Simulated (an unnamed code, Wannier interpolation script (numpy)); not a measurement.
# honeycomb sheet of HgTe: spin Hall conductivity from Wannier functions, part 2 of 2

How well does honeycomb sheet of HgTe turn a charge current into a spin current?

unnamed code; PBE, plane waves, spinors with spin–orbit coupling; Wannier interpolation.

So far. Step 5 (Topological invariants): The Z₂ index is 1: the filled bands are those of a quantum spin Hall system, with protected edge states across the direct gap. Step 6 (The Wannier set): The run wrote the overlaps, projections and energies for the next step.

## Step 8: Another try

Level of this step: Wannier interpolation of PBE plane-wave DFT on spinors with spin-orbit coupling, PAW potentials; rigid bands, intrinsic parts (Wannier interpolation script (numpy)).

One choice of the model is changed to see whether the results hang on it: neither subspace iterations nor spread descent (projections alone).

The input, berry.in:

```
seed = w
model = projections
fermi_energy = -1.68554
temperature = 100
threads = 4
meshes = 40 40 1  84 84 1
reduce_mesh = true
outer_window = -12.83 8.10
frozen_window = -12.83 -1.72
start = atomic
broadening = 0.2
spread_steps = 0
subspace_iterations = 0
bands_file = bands.tsv
path = 0 0 0  0.5 0 0  0.33333333 0.33333333 0  0 0 0
check_window = 0.37
```

The run is started by

```sh
python berry.py berry.in
```

Output:

```text
Wannier interpolation of Berry-phase quantities

 bands 62, functions 20, k-points 16 (4 4 1), neighbours 8
 states in the outer window: 40 to 43; frozen: 18 to 18
 subspace: Omega_I = 24.1161 A^2 [...]; least singular value of the projections 5.98e-01; [...]; share on the trial orbitals 0.9913
 total spread 30.9464 A^2
   n      centre (A)                     spread (A^2)
   1    0.0000    2.7350    7.1095     2.2786
   2    0.0000    2.7350    7.1095     2.2786
   3    0.0000    2.7350    7.0527     0.7339
   4    0.0000    2.7350    7.0527     0.7339
   5    0.0000    2.7314    7.0623     0.7480
   6    0.0000    2.7314    7.0623     0.7480
[...]
sums are averaged over 12 operations of the point group (6 with time reversal)

 bands on the path within 0.37 eV of the Fermi level: miss against the run's own, r.m.s. 88.8 meV, largest 185 meV (44 levels)
 model ready after 0 s

 anomalous Hall conductivity at the Fermi level (S/cm)
   mesh            T = 0: yz          zx          xy    |  T: yz          zx          xy       seconds   points summed
   40   40    1          0.0         0.0         0.0  |         0.0         0.0         0.0       0.7      1600
   84   84    1          0.0         0.0         0.0  |         0.0         0.0         0.0       0.3       768
 mesh 40 40 1: spin Hall z:xy x:yz y:zx     263.7      -4.0      -5.0; orbital     163.3     -10.3      20.5; Nernst   0.000   0.000   0.000
 mesh 84 84 1: spin Hall z:xy x:yz y:zx     263.5      -4.0      -5.0; orbital     163.3     -10.3      20.5; Nernst   0.000   0.000   0.000
 largest part removed by the averaging on the shifted mesh 40 40 1 (noise of model and mesh): ahc 0, shc 0, ohc 1

 at the Fermi level, T = 100 K: states below 18.000, density of states 0.028 /eV a cell
[...]
plasma energies xx yy zz (eV):    0.066    0.066    0.000
[...]
spin Hall conductivity ((hbar/e) S/cm); rows current, columns field
   x        -6.9        0.0        0.0
             0.0        6.9       -4.0
             0.0        5.0        0.0
   y         0.0        6.9        4.0
             6.9        0.0        0.0
            -5.0        0.0        0.0
   z         0.0      263.5        0.0
          -263.5        0.0        0.0
             0.0        0.0        0.0
 orbital (atom-centred) Hall conductivity ((hbar/e) S/cm); rows current, columns field
   x       -29.2        0.0        0.0
             0.0       29.2      -10.3
             0.0      -20.5        0.0
   y         0.0       29.2       10.3
            29.2        0.0        0.0
            20.5        0.0        0.0
   z         0.0      163.3        0.0
          -163.3        0.0        0.0
             0.0        0.0        0.0
[...]
done after 1 s
```

It took 1.5 s on 4 threads of Intel Xeon Platinum 8488C (Sapphire Rapids), shared host; peak memory 0.09 GiB; 3.1 s of CPU time.

Numbers from this step:

```
gauge-invariant spread                             : 24.12 Å²
miss along the path near the Fermi energy, r.m.s.  : 0.08880 eV
miss along the path near the Fermi energy, largest : 0.1846 eV
total spread                                       : 30.95 Å²
```

The miss along the path goes from 31 to 89 meV r.m.s. That is beyond the limits, so its sums don't count.

## Step 9: A changed input

One choice of the model is changed to see whether the results hang on it: no averaging over the point group.

The input, berry.in:

```
seed = w
model = projections
fermi_energy = -1.68554
temperature = 100
threads = 4
meshes = 40 40 1
outer_window = -12.83 8.10
frozen_window = -12.83 -1.72
subspace_iterations = 15
spread_steps = 150
start = atomic
broadening = 0.2
symmetrise = false
reduce_mesh = false
bands_file = bands.tsv
path = 0 0 0  0.5 0 0  0.33333333 0.33333333 0  0 0 0
check_window = 0.37
```

The run is started by

```sh
python berry.py berry.in
```

Output:

```text
Wannier interpolation of Berry-phase quantities

 bands 62, functions 20, k-points 16 (4 4 1), neighbours 8
 states in the outer window: 40 to 43; frozen: 18 to 18
 subspace: Omega_I = 23.9500 A^2 after 15 iterations; least singular value of the projections 5.98e-01; spread descent 150 steps; share on the trial orbitals 0.9907
 total spread 27.4790 A^2
   n      centre (A)                     spread (A^2)
   1    0.0000    2.7412    7.1099     2.2468
   2    0.0000    2.7412    7.1099     2.2468
   3    0.0000    2.7349    7.0551     0.7522
   4    0.0000    2.7349    7.0551     0.7522
   5    0.0000    2.7312    7.0657     0.7509
   6    0.0000    2.7312    7.0657     0.7509
[...]
sums are averaged over 1 operations of the point group (0 with time reversal)

 bands on the path within 0.37 eV of the Fermi level: miss against the run's own, r.m.s. 30.7 meV, largest 49 meV (44 levels)
 model ready after 1 s

 anomalous Hall conductivity at the Fermi level (S/cm)
   mesh            T = 0: yz          zx          xy    |  T: yz          zx          xy       seconds   points summed
   40   40    1          0.0         0.0         0.1  |         0.0         0.0         0.1       0.3      1600
 mesh 40 40 1: spin Hall z:xy x:yz y:zx     260.3      -5.0      -6.2; orbital     120.2      -8.5      22.6; Nernst   0.000   0.000   0.000
 largest part removed by the averaging on the shifted mesh 40 40 1 (noise of model and mesh): ahc 0, shc 0, ohc 0

 at the Fermi level, T = 100 K: states below 18.000, density of states 0.001 /eV a cell
[...]
plasma energies xx yy zz (eV):    0.011    0.013    0.000
[...]
spin Hall conductivity ((hbar/e) S/cm); rows current, columns field
   x        -7.5        0.1        0.0
            -0.2        7.6       -5.0
             0.0        6.2        0.0
   y         0.1        7.9        5.0
             7.3       -0.2        0.0
            -6.2        0.0        0.0
   z         0.2      260.3        0.0
          -260.6       -0.2        0.0
             0.0        0.0        0.0
 orbital (atom-centred) Hall conductivity ((hbar/e) S/cm); rows current, columns field
   x       -28.0        0.3        0.1
            -0.4       26.8       -8.5
            -0.1      -22.5        0.0
   y         0.7       28.3        8.5
            27.9        0.2       -0.1
            22.6        0.0        0.0
   z         2.2      120.2        0.0
          -123.6       -2.1        0.0
             0.0        0.0        0.0
[...]
done after 1 s
```

Wall time 1.8 s (4 threads); peak memory 0.1 GiB; 2.6 s of CPU time.

This step gave:

```
gauge-invariant spread                             : 23.95 Å²
miss along the path near the Fermi energy, r.m.s.  : 0.03066 eV
miss along the path near the Fermi energy, largest : 0.04906 eV
total spread                                       : 27.48 Å²
```

On the same mesh the spin Hall value goes from 0.914 to 0.914 (hbar/e) e²/h, a change of 0.016 %, so on this mesh it hardly hangs on this choice.

## Step 10: Summary of results

```yaml
hall_conductivities: none obtained
```

What this shows: No Hall value is taken from this chain: the model missed its limits, as told above.

[Logs and program files are shortened in this print: banners, set-up blocks, solver, clock and traceback lines can be left out without a mark of their own.]

[Logs are printed without paths, hosts, clocks, repeated set-up lines and the standing remarks that a program may print on its own settings, such as how far it seeks lower states.]

[Hosts, paths, dates, database ids (printed as entryN), source tags and the programs' standing remarks are cut or masked in the printed files.]

[Where a cell is said to come from a database of computed structures, the database is the Materials Project.]

[Lattice constants of own cells that a recipe calls measured were typed without a cited source.]
